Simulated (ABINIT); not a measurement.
Records of electronic-structure calculations.

## InSnH3 (Pm-3m): phonons by linear response

The structure is cubic, space group Pm-3m (No. 221). The conventional cell has a = 4.086 Å, b = 4.086 Å, c = 4.086 Å, α = 90.00°, β = 90.00°, γ = 90.00°. Nearest to In lie 12 H at 2.89 Å. Sn has 6 H at 2.04 Å nearest. H has 2 Sn at 2.04 Å nearest. Farther neighbours are not listed.

```
method                                                             : DFT LDA, scalar-relativistic, plane waves, HGH norm-conserving pseudopotentials
program                                                            : ABINIT 10.8.3
settings of one run                                                : cutoff 35 Ha, 6×6×6 k-mesh, nonlocal form spherical harmonics, methfessel-paxton occupations, smearing width 0.01 Ha, tolvrs 1.00e-10, 2×2×2 q-mesh
notes                                                              : The structure was built from a prototype and need not be the compound’s stable phase. The program’s warnings: Pseudopotential file pspxc: 1, not equal TO input ixc: 7 
 and ASR/=0 not allowed with q/=0 => ASR reset to 0 locally 
. The base run prints -0.41 GPa, mostly the error of a finite basis; the relaxation, with a smoothed and higher cutoff, had brought the cell to rest. The most unstable solved mode lies at q = (0.5, 0, 0), on the zone boundary, so the distortion that it points to doubles the cell. These are harmonic frequencies at zero temperature: anharmonic shifts and linewidths and thermal expansion are left out. The HGH files keep few electrons and have no core correction, which is cheap but rough for In and Sn. In a metal the frequencies hang on the k mesh and the smearing, most of all near Kohn anomalies. The q mesh stands for a supercell only 8.2 Å across, so branches between the solved wavevectors are rough.
space group after relaxation                                       : Pm-3m
volume per atom                                                    : 13.6 Å³
highest optical zone-centre mode (no LO-TO term)                   : 261.3 cm⁻¹
lowest optical zone-centre mode                                    : -330.6 cm⁻¹
q mesh                                                             : 2×2×2
lowest mode on the q mesh (acoustic ones at the zone centre apart) : -749.3 cm⁻¹
imaginary modes on the q mesh                                      : yes
```

InSnH3 (Pm-3m) is unstable: a mode solved on the 2×2×2 mesh is imaginary, 749i cm⁻¹; its spectrum reaches 1008 cm⁻¹. At the LDA level the optical modes of InSnH3 (Pm-3m) at the zone centre run from 331i to 261 cm⁻¹, so the structure is a saddle point, with 3 modes beyond 10i cm⁻¹ there.

Wall times in the study that this comes from, which may hold more runs than are used here (ABINIT, LDA, InSnH3, 5 atoms), on shared hosts:

| run | k-mesh | cutoff | q-mesh | hardware | runs | wall time |
| --- | --- | --- | --- | --- | --- | --- |
| single point | 4×4×4 | 35 Ha | – | 2 MPI ranks of Intel Xeon at 2.70GHz | 1 | 11 s |
| relax cell and atoms | 4×4×4 | 35 Ha | – | 2 MPI ranks of Intel Xeon at 2.70GHz | 2 | 11 s to 1.8 min each |
| relax cell and atoms | 6×6×6 | 43 Ha | – | 2 MPI ranks of Intel Xeon at 2.70GHz | 1 | 89 s |
| single point | 6×6×6 | 35 Ha | – | 2 MPI ranks of Intel Xeon at 2.70GHz | 1 | 20 s |
| zone-centre linear response | 6×6×6 | 35 Ha | – | 2 MPI ranks of Intel Xeon at 2.70GHz | 1 | 2.6 min |
| zone-centre analysis | 6×6×6 | 35 Ha | – | 1 thread of Intel Xeon at 2.70GHz | 1 | 0.74 s |
| phonons by linear response | 6×6×6 | 35 Ha | 2×2×2 | 2 MPI ranks of Intel Xeon at 2.70GHz | 1 | 40 min |
| phonon dispersion | 6×6×6 | 35 Ha | 2×2×2 | 1 thread of Intel Xeon at 2.70GHz | 1 | 0.75 s |
| phonon density of states | 6×6×6 | 35 Ha | 2×2×2 | 1 thread of Intel Xeon at 2.70GHz | 1 | 1.9 s |

Each time is that of one step. Some steps read the files of earlier runs, which need not all be listed here.

[Host names and launcher messages were left out of these logs when they were recorded.]

[Logs are printed without paths, hosts, clocks, repeated set-up lines and the standing remarks that a program may print on its own settings, such as how far it seeks lower states.]

[Hosts, paths, dates, database ids (printed as entryN), source tags and the programs' standing remarks are cut or masked in the printed files.]
